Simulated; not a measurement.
## Al(110) / 6.0 Å vacuum / Al(110) under bias

Aim: the current through Al(110) / 6.0 Å vacuum / Al(110) against voltage, with the density solved under bias.

Main program and level: unnamed code; plane-wave DFT, PBE, PAW files; density and current solved under bias between two reservoirs (Landauer), atoms on ideal sites.

## 1. Set-up

The cell holds 34 atoms: 34 Al. Its edges and angles: a = 2.862 Å, b = 4.048 Å, c = 65.798 Å, α = 90.0°, β = 90.0°, γ = 90.0°. It derives from Al. Regions: left lead, 17 atoms (17 Al); right lead, 17 atoms (17 Al). Vacuum lies along c.

## 2. The bias sweep

The density is solved on a 7×5 mesh with one point along the slab's normal, since vacuum closes the cell; the transmission takes a finer 14×10 mesh, because tunnelling weighs small parts of the zone. The current is taken at 300 K, and the energy step of 0.036 eV resolves that Fermi function; the density is filled with the wider smearing of 0.1 eV, which the coarser mesh needs. The outer part of each lead acts as a reservoir.

File input.yaml:

```yaml
crystal:
  lattice:
    - [2.862347037, 0.0, 0.0]
    - [0.0, 4.04797, 0.0]
    - [0.0, 0.0, 65.7975525926]
  atoms:
    - { symbol: Al, position: [0.0, 0.0, 0.1063869357] }
    - { symbol: Al, position: [0.5, 0.5, 0.1281381022] }
    - { symbol: Al, position: [0.0, 0.0, 0.1498892686] }
    - { symbol: Al, position: [0.5, 0.5, 0.1716404351] }
    - { symbol: Al, position: [0.0, 0.0, 0.1933916016] }
    - { symbol: Al, position: [0.5, 0.5, 0.215142768] }
    - { symbol: Al, position: [0.0, 0.0, 0.2368939345] }
    - { symbol: Al, position: [0.5, 0.5, 0.2586451009] }
    - { symbol: Al, position: [0.0, 0.0, 0.2803962674] }
    - { symbol: Al, position: [0.5, 0.5, 0.3021474338] }
    - { symbol: Al, position: [0.0, 0.0, 0.3238986003] }
    - { symbol: Al, position: [0.5, 0.5, 0.3456497667] }
    - { symbol: Al, position: [0.0, 0.0, 0.3674009332] }
    - { symbol: Al, position: [0.5, 0.5, 0.3891520996] }
    - { symbol: Al, position: [0.0, 0.0, 0.4109032661] }
    - { symbol: Al, position: [0.5, 0.5, 0.4326544325] }
    - { symbol: Al, position: [0.0, 0.0, 0.454405599] }
    - { symbol: Al, position: [0.0, 0.0, 0.545594401] }
    - { symbol: Al, position: [0.5, 0.5, 0.5673455675] }
    - { symbol: Al, position: [0.0, 0.0, 0.5890967339] }
    - { symbol: Al, position: [0.5, 0.5, 0.6108479004] }
    - { symbol: Al, position: [0.0, 0.0, 0.6325990668] }
    - { symbol: Al, position: [0.5, 0.5, 0.6543502333] }
    - { symbol: Al, position: [0.0, 0.0, 0.6761013997] }
    - { symbol: Al, position: [0.5, 0.5, 0.6978525662] }
    - { symbol: Al, position: [0.0, 0.0, 0.7196037326] }
    - { symbol: Al, position: [0.5, 0.5, 0.7413548991] }
    - { symbol: Al, position: [0.0, 0.0, 0.7631060655] }
    - { symbol: Al, position: [0.5, 0.5, 0.784857232] }
    - { symbol: Al, position: [0.0, 0.0, 0.8066083984] }
    - { symbol: Al, position: [0.5, 0.5, 0.8283595649] }
    - { symbol: Al, position: [0.0, 0.0, 0.8501107314] }
    - { symbol: Al, position: [0.5, 0.5, 0.8718618978] }
    - { symbol: Al, position: [0.0, 0.0, 0.8936130643] }
kpoints:
  mp_grid: { grid: [7, 5, 1] }
hamiltonian:
  xc: pbe
scf:
  occupations: { method: fermi_dirac, width: 0.1 }
  max_iter: 80
output:
  current_voltage:
    leads: [[7, 9], [24, 26]]
    bias: [0.3, 0.6, 1.0, 1.5, 2.0, 2.5, 3.0]
    kmesh: [14, 10]
    de: 0.036
    electrode_ends: [16, 17]
  write_potential: true
  write_density: true
  volumetric_format: npy
  elf: true
```

Started as:

```bash
> dft run input.yaml --threads 8 --pin off --max-ram 14336MiB --backend cpu --events-out ev --progress --plain --runs-dir out
```

Numbers of over 12 decimals in the logs are rounded to 6 here.

Output:

```text
Engine: dft, x86_64-unknown-linux-gnu
Pseudopotentials: kind: paw
Pseudopotential: Al, paw, valence charge 3, recommended cutoff 420 eV (normal), Al.paw
Functional definition: PBE
  parameter kappa = 0.804
  parameter beta = 0.066725
  exchange = pbe_x(kappa = kappa, mu = beta*pi^2/3)
  correlation = pbe_c(beta = beta)
Crystal: 34 atoms, lattice volume = 762.376 Å³
Basis set: ecut = 420 eV, 14959 PW (Γ)
Bands: 85, of which v1, the nominal top of the filled ones, is band 51 counted from 1 (50 counted from 0)
Symmetry: 8 space group operations
Space group: Pmmm (ITA 47), of the structure as read, at distance tolerance 9.1e-5 Å
k-points: 12 of 35
Non-local potential: Al, projectors of the file, l = 0: 2, l = 1: 2, l = 2: 1
PAW form: soft (Blöchl's): semilocal exchange-correlation on the pseudo side does not see the compensation charge
PAW one-centre angular grid: Al, 110 points (default); XC on 64 Gauss nodes
Initial density: superposition of atomic densities (neutral atoms: chi_scale 0, normalization atom), corrected by the library's trained network
Initial wavefunctions: pseudopotential atomic-orbital guess
Functional: x = pbe(κ = 0.804, μ = 0.219515), c = pbe(β = 0.066725)
SCF iter   1: F=—  HF=-18272.676949 eV  |F-HF|=—  |Δ(HF+E_count)|=         —  Δρ=1.38e-3  dr2=4.11e-2  ethr=1.77e-3  ⟨swp⟩=10.2  Hψ=6197  notcnv=0  defer=27
preconditioner: auto → LDOS  [metal: Δε(μ)=0.042 eV  Ē_g=6.658 eV  σ=0.100 eV  W_gap=0.10  n_scr=90 (ndim 8)  ℏωp=13.6 eV  f_vac=0.184  D(μ)=12.58/eV (n_scr^D=66)  β→1.0]
SCF iter   2: F=—  HF=-18272.676339 eV  |F-HF|=—  |Δ(HF+E_count)|=   6.10e-4  Δρ=4.47e-4  dr2=4.06e-3  ethr=4.03e-5  ⟨swp⟩=2.8  Hψ=2030  notcnv=0  defer=51
SCF iter   3: F=—  HF=-18272.675986 eV  |F-HF|=—  |Δ(HF+E_count)|=   3.53e-4  Δρ=1.26e-4  dr2=3.75e-4  ethr=3.98e-6  ⟨swp⟩=2.4  Hψ=1627  notcnv=0  defer=51
SCF iter   4: F=—  HF=-18272.675935 eV  |F-HF|=—  |Δ(HF+E_count)|=   5.08e-5  Δρ=2.71e-5  dr2=1.16e-5  ethr=3.68e-7  ⟨swp⟩=2.4  Hψ=1613  notcnv=0  defer=51
SCF iter   5: F=—  HF=-18272.675975 eV  |F-HF|=—  |Δ(HF+E_count)|=   3.95e-5  Δρ=5.76e-6  dr2=5.38e-7  ethr=1.14e-8  ⟨swp⟩=2.5  Hψ=1611  notcnv=0  defer=51
SCF iter   6: F=-18272.675975 eV  HF=-18272.675975 eV  |F-HF|=1.29e-9  |Δ(HF+E_count)|=   6.59e-8  Δρ=1.22e-6  dr2=2.01e-8  ethr=9.80e-11  ⟨swp⟩=34.2  Hψ=5522  notcnv=0
SCF 1 converged in 6 iterations: F = -18272.675975 eV  dr2 = 2.01e-8
  greatest PAW one-centre occupation: 0.481 electrons in one spin orbital (limit 2), on the Al atom at site 33 (counted from 0), in its partial waves of l = 0
bias +0 V, iteration  1: dr2 3.78e-3 eV, mean Fermi level 4.8301 eV
bias +0 V, iteration  2: dr2 1.65e-4 eV, mean Fermi level 4.8292 eV
bias +0 V, iteration  3: dr2 1.47e-5 eV, mean Fermi level 4.8289 eV
bias +0 V, iteration  4: dr2 6.32e-7 eV, mean Fermi level 4.8288 eV
bias +0 V, iteration  5: dr2 3.06e-8 eV, mean Fermi level 4.8287 eV
bias +0.3 V, iteration  1: dr2 5.87e1 eV, mean Fermi level 4.8197 eV
bias +0.3 V, iteration  2: dr2 7.04e-1 eV, mean Fermi level 4.8282 eV
bias +0.3 V, iteration  3: dr2 8.56e-3 eV, mean Fermi level 4.8294 eV
bias +0.3 V, iteration  4: dr2 5.25e-5 eV, mean Fermi level 4.8293 eV
bias +0.3 V, iteration  5: dr2 2.77e-6 eV, mean Fermi level 4.8294 eV
bias +0.3 V, iteration  6: dr2 4.93e-7 eV, mean Fermi level 4.8294 eV
bias +0.3 V, iteration  7: dr2 8.91e-8 eV, mean Fermi level 4.8294 eV
bias +0.6 V, iteration  1: dr2 7.04e-4 eV, mean Fermi level 4.8301 eV
bias +0.6 V, iteration  2: dr2 3.29e-5 eV, mean Fermi level 4.8299 eV
bias +0.6 V, iteration  3: dr2 6.49e-7 eV, mean Fermi level 4.8299 eV
bias +0.6 V, iteration  4: dr2 2.44e-8 eV, mean Fermi level 4.8299 eV
bias +1 V, iteration  1: dr2 1.46e-4 eV, mean Fermi level 4.8306 eV
bias +1 V, iteration  2: dr2 9.49e-6 eV, mean Fermi level 4.8306 eV
bias +1 V, iteration  3: dr2 3.81e-7 eV, mean Fermi level 4.8305 eV
bias +1 V, iteration  4: dr2 2.72e-8 eV, mean Fermi level 4.8305 eV
bias +1.5 V, iteration  1: dr2 1.12e-3 eV, mean Fermi level 4.8313 eV
bias +1.5 V, iteration  2: dr2 1.38e-5 eV, mean Fermi level 4.8307 eV
bias +1.5 V, iteration  3: dr2 9.86e-7 eV, mean Fermi level 4.8306 eV
bias +1.5 V, iteration  4: dr2 7.78e-8 eV, mean Fermi level 4.8305 eV
bias +2 V, iteration  1: dr2 1.67e-3 eV, mean Fermi level 4.8305 eV
bias +2 V, iteration  2: dr2 1.36e-5 eV, mean Fermi level 4.8293 eV
bias +2 V, iteration  3: dr2 1.79e-6 eV, mean Fermi level 4.8289 eV
bias +2 V, iteration  4: dr2 8.76e-8 eV, mean Fermi level 4.8288 eV
bias +2.5 V, iteration  1: dr2 1.56e-2 eV, mean Fermi level 4.8273 eV
bias +2.5 V, iteration  2: dr2 2.62e-4 eV, mean Fermi level 4.8252 eV
bias +2.5 V, iteration  3: dr2 3.00e-5 eV, mean Fermi level 4.8247 eV
bias +2.5 V, iteration  4: dr2 7.64e-7 eV, mean Fermi level 4.8245 eV
bias +2.5 V, iteration  5: dr2 3.50e-8 eV, mean Fermi level 4.8245 eV
bias +3 V, iteration  1: dr2 8.22e-3 eV, mean Fermi level 4.8225 eV
bias +3 V, iteration  2: dr2 1.70e-4 eV, mean Fermi level 4.8210 eV
bias +3 V, iteration  3: dr2 1.21e-5 eV, mean Fermi level 4.8204 eV
bias +3 V, iteration  4: dr2 4.11e-7 eV, mean Fermi level 4.8202 eV
bias +3 V, iteration  5: dr2 6.43e-8 eV, mean Fermi level 4.8202 eV
transmission: 160 of 1536 steps passed
transmission: 312 of 1536 steps passed
[...]
transmission: 1536 of 1536 steps passed
WARN: The output density's exchange-correlation potential varies sharply where the density is thin. Do not read a vacuum level from v_tot or v_xc, or from such a field of the output density. On a cell that repeats whose density bears no net charge and no dipole along the vacuum's axis use v_es (v_loc + v_h of the components); under efield.dipole_correction with no amplitude use v_es + v_field, which holds any externa [...]
SCF converged after 6 iterations
Free energy (F): -18272.675975 eV
Harris-Foulkes:  -18272.675975 eV  (|F-HF|=1.29e-9)
Internal energy: -18272.245197 eV  (E = F + TS)
E sigma→0 (E₀):  -18272.460586 eV
Entropy (-TS):   -0.430777 eV (-12.670 meV/atom)
Fermi energy:    4.830701 eV
--- Per-component energies (eV) ---
  E_band       = 54.058075
  E_kinetic    = 756.764303
  E_local      = -24520.236496  (includes V_loc(G=0)·N_el)
  E_nonlocal   = 352.370899
  E_hartree    = 12280.278218
  E_xc         = -1341.281425
  E_vxc        = -971.588150  (∫ρ·V_xc dr)
  E_paw        = -15888.612964  (= ΣΔE_a)
  E_vpaw       = -123.803079  (= ΣTr[D̂ρ^β])
  E_aug_tail   = -0.000075  (compensation charges beyond the density's cutoff)
  E_ewald      = 10088.472344
  E_smearing   = -0.430777  (= −TS)
  E_closure    = -0.000000  (closes the sum)
  Σ components = -18272.675975   (vs F -18272.675975, Δ=0.00e0)
--- Band table (eV; the first three rows and the last of 12) ---
  k-point 0: bands = [... 47 lower, 4.2175, 4.5567, 4.5570, 4.6227, 4.6421, 5.0054, 5.0779, 5.3563, ... 30 higher]
  k-point 1: bands = [... 47 lower, 4.9727, 5.2000, 5.2840, 6.0540, 6.0804, 6.3675, 6.4384, 6.4386, ... 30 higher]
  k-point 2: bands = [... 47 lower, 4.2076, 4.5248, 4.5485, 5.3790, 5.4267, 5.7246, 5.7618, 6.5706, ... 30 higher]
  k-point 11: bands = [... 47 lower, 2.9288, 3.1096, 3.1097, 3.4462, 3.4485, 3.4874, 3.4882, 3.5277, ... 30 higher]
--- Current–voltage curve ---
  leads      : [7, 9] from 7.00 to 29.90 and [24, 26] from 35.90 to 58.80 Å, reservoirs outside 21.57 and 44.23
  electrodes : end at 29.90 and 35.90 Å
  density    : 163 bands, filled at a thermal energy of 1.000e-1 eV; current at 300 K
  bias (V)   current (A)   every other point   every other energy   edges, levels   drop (V)   electrons moved   misfit (meV)   iterations
        +0      0.0000e0            0.0000e0             0.0000e0        0.0000e0     +0.000            0.00e0           31.6   5
      +0.3     3.6773e-7           3.1722e-7            3.6720e-7      5.4676e-10     +0.297           6.07e-3           32.4   7
      +0.6     6.5767e-7           5.7717e-7            6.5881e-7       3.5328e-9     +0.594           1.23e-2           33.2   4
        +1     1.1257e-6           9.6876e-7            1.1253e-6       5.4603e-9     +0.991           2.05e-2           34.8   4
      +1.5     1.9072e-6           1.7210e-6            1.9130e-6       7.6111e-8     +1.486           3.06e-2           35.8   4
        +2     2.5502e-6           2.2054e-6            2.4718e-6       7.9604e-8     +1.982           4.09e-2           35.0   4
      +2.5     3.2038e-6           2.7136e-6            3.1922e-6       4.2992e-8     +2.477           5.07e-2           31.3   5
        +3     4.0939e-6           4.0381e-6            4.1391e-6       3.7779e-9     +2.974           6.04e-2           32.1   5
  At 0 V the conductance is 2.5650e-6 S, 2.2137e13 S/m².
```

The job ended after 13 min (8 threads of Intel Xeon Platinum 8488C (Sapphire Rapids), shared host; peak memory 6.5 GiB).

This step gave:

```yaml
free_energy: -18272.6760 eV
energy_at_zero_smearing: -18272.4606 eV
fermi_energy: 4.831 eV
conductance_at_0_v: 2.21e13 S/m²
conductance_at_0_v_per_cell: 0.03310 G₀
current_at_0p3_v: 3.68e-7 A
voltage_drop_at_0p3_v: 0.2966 V
current_at_0p6_v: 6.58e-7 A
voltage_drop_at_0p6_v: 0.5945 V
current_at_1_v: 1.13e-6 A
voltage_drop_at_1_v: 0.9913 V
current_at_1p5_v: 1.91e-6 A
voltage_drop_at_1p5_v: 1.486 V
current_at_2_v: 2.55e-6 A
voltage_drop_at_2_v: 1.982 V
current_at_2p5_v: 3.20e-6 A
```

Cell area 11.587 Å². Table of current through one cell, I by bias:

```csv
bias (V),"current through one cell, I (μA)"
0.00,0
0.30,0.368
0.60,0.658
1.00,1.13
1.50,1.91
2.00,2.55
2.50,3.20
3.00,4.09
```

Curves for up to five of the biases; the window between the two Fermi levels is ±V/2. The transmission per spin, zone mean by energy, zero at the mean Fermi level; read off at these points:

```csv
energy (eV),0 V,0.6 V,1.5 V,2 V,3 V
-1.70,-,-,-,-,0.00244
-1.60,-,-,-,-,0.00313
-1.50,-,-,-,-,0.00420
-1.40,-,-,-,-,0.00380
-1.30,-,-,-,-,0.00440
-1.20,-,-,-,0.00444,0.00449
-1.10,-,-,-,0.00538,0.00415
-1.00,-,-,0.00539,0.00771,0.00489
-0.90,-,-,0.00590,0.00675,0.00443
-0.80,-,-,0.00825,0.00736,0.0118
-0.70,-,-,0.00881,0.00733,0.00611
-0.60,-,-,0.00990,0.00724,0.00911
-0.50,-,0.00876,0.0109,0.0105,0.00749
-0.40,-,0.0105,0.00808,0.00887,0.0105
-0.30,-,0.0125,0.0111,0.0109,0.00992
-0.20,0.0128,0.0123,0.0107,0.0122,0.0136
-0.10,0.0274,0.0130,0.0133,0.0175,0.0126
0.00,0.0509,0.0103,0.0118,0.0129,0.0159
0.10,0.0190,0.0123,0.0176,0.0167,0.0154
0.20,0.0305,0.0165,0.0143,0.0170,0.0155
0.25,0.0424,0.0185,0.0173,0.0190,0.0172
0.29,-,0.0212,0.0154,0.0242,0.0176
0.30,-,0.0195,0.0178,0.0233,0.0171
0.40,-,0.0197,0.0169,0.0181,0.0139
0.50,-,0.0191,0.0251,0.0436,0.0225
0.54,-,0.0233,0.0299,0.0210,0.0171
0.60,-,-,0.0242,0.0211,0.0232
0.70,-,-,0.0380,0.0240,0.0226
0.72,-,-,0.0516,0.0247,0.0199
0.80,-,-,0.0274,0.0243,0.0309
0.90,-,-,0.0299,0.0227,0.0488
0.94,-,-,0.0369,0.0482,0.0362
0.97,-,-,0.0393,0.0352,0.0271
1.00,-,-,0.0318,0.0286,0.0250
1.10,-,-,-,0.0356,0.0258
1.20,-,-,-,0.0411,0.0339
1.30,-,-,-,-,0.0390
1.40,-,-,-,-,0.0546
1.50,-,-,-,-,0.0508
1.60,-,-,-,-,0.0482
1.70,-,-,-,-,0.0443
```

The open channels of the leads at 0 V, zone mean by energy, zero at the Fermi level:

| energy (eV) | channels left | channels right |
| --- | --- | --- |
| -0.288 | 2.08 | 2.08 |
| -0.252 | 2.11 | 2.11 |
| -0.216 | 2.15 | 2.15 |
| -0.180 | 2.09 | 2.09 |
| -0.144 | 2.09 | 2.09 |
| -0.108 | 2.11 | 2.11 |
| -0.072 | 2.11 | 2.11 |
| -0.036 | 2.19 | 2.19 |
| 0.000 | 2.22 | 2.22 |
| 0.036 | 2.22 | 2.22 |
| 0.072 | 2.34 | 2.34 |
| 0.108 | 2.31 | 2.31 |
| 0.144 | 2.38 | 2.38 |
| 0.180 | 2.34 | 2.34 |
| 0.216 | 2.34 | 2.34 |
| 0.252 | 2.31 | 2.31 |
| 0.288 | 2.19 | 2.19 |

The Hartree potential energy less that at 0 V, planar mean by z:

```
z (Å)  0.3 V (eV)  0.6 V (eV)  1 V (eV)  1.5 V (eV)  2 V (eV)  2.5 V (eV)  3 V (eV)
  0.0    -0.00443     -0.0085   -0.0158     -0.0216   -0.0227     -0.0188   -0.0150
  2.5      0.0672       0.135     0.223       0.334     0.449       0.565     0.682
  5.0       0.135       0.270     0.448       0.670     0.894        1.12      1.34
  7.5       0.150       0.301     0.501       0.750     0.998        1.24      1.49
 10.0       0.150       0.300     0.501       0.750     0.998        1.24      1.49
 12.5       0.150       0.300     0.500       0.749     0.997        1.24      1.49
 15.0       0.150       0.300     0.500       0.749     0.997        1.24      1.49
 17.5       0.150       0.300     0.500       0.748     0.996        1.24      1.48
 20.0       0.150       0.300     0.499       0.747     0.995        1.24      1.48
 22.5       0.150       0.300     0.499       0.747     0.995        1.24      1.48
 25.0       0.149       0.300     0.500       0.748     0.996        1.24      1.48
 27.5       0.149       0.299     0.499       0.745     0.994        1.24      1.48
 30.0       0.149       0.299     0.499       0.746     0.994        1.24      1.48
 32.5      0.0375      0.0781     0.139       0.214     0.298       0.394     0.487
 35.0      -0.146      -0.293    -0.487      -0.729    -0.973       -1.21     -1.45
 37.5      -0.148      -0.298    -0.497      -0.744    -0.995       -1.24     -1.48
 40.0      -0.148      -0.297    -0.496      -0.744    -0.992       -1.23     -1.47
 42.5      -0.148      -0.297    -0.495      -0.743    -0.992       -1.24     -1.50
 45.0      -0.145      -0.291    -0.486      -0.730    -0.977       -1.23     -1.48
 47.5      -0.146      -0.292    -0.487      -0.731    -0.979       -1.23     -1.48
 50.0      -0.149      -0.299    -0.498      -0.747    -0.999       -1.25     -1.51
 52.5      -0.151      -0.302    -0.502      -0.753     -1.01       -1.26     -1.51
 55.0      -0.148      -0.296    -0.494      -0.743    -0.994       -1.24     -1.50
 57.5      -0.148      -0.296    -0.494      -0.744    -0.995       -1.25     -1.50
 60.0      -0.151      -0.301    -0.501      -0.748    -0.995       -1.24     -1.49
 62.5     -0.0992      -0.198    -0.330      -0.489    -0.643      -0.789    -0.933
 65.0     -0.0274     -0.0543   -0.0920      -0.135    -0.173      -0.205    -0.237
```

Electrostatic potential energy in the ca plane at fractional y = 0.000, with atoms of Al within 0.2 Å of it. With pseudopotentials it is smooth inside the atoms' cores, unlike the true potential.

Ten even steps from '0' (-13 eV) to '9' (9 eV), each cell a mean:
```
20575024106750241167403402673033027899999999
03787300037862000478620014786100158999999999
46888744578886445788864457887644579999999999
78898877789988777899887778998877889999999999
67898766678987666889876678898766789999999999
25787521257874112688741136887311368999999999
01676101016751010267501103774011047999999999
30475035205740352067304511672045027899999999
```
Columns run along c (16.0 Å, from fractional 0.73 to 0.97 of the cell; values clipped at the 3rd and 97th percentile), rows up along a (2.9 Å). Atoms in or near the plane, at fractional coordinates: Al at (0.76, 0.00), Al at (0.81, 0.00), Al at (0.85, 0.00), Al at (0.89, 0.00).

(Part 1 of 2 ends here.)

[Logs are printed without paths, hosts, clocks, repeated set-up lines and the standing remarks that a program may print on its own settings, such as how far it seeks lower states.]

[Hosts, paths, dates, database ids (printed as entryN), source tags and the programs' standing remarks are cut or masked in the printed files.]
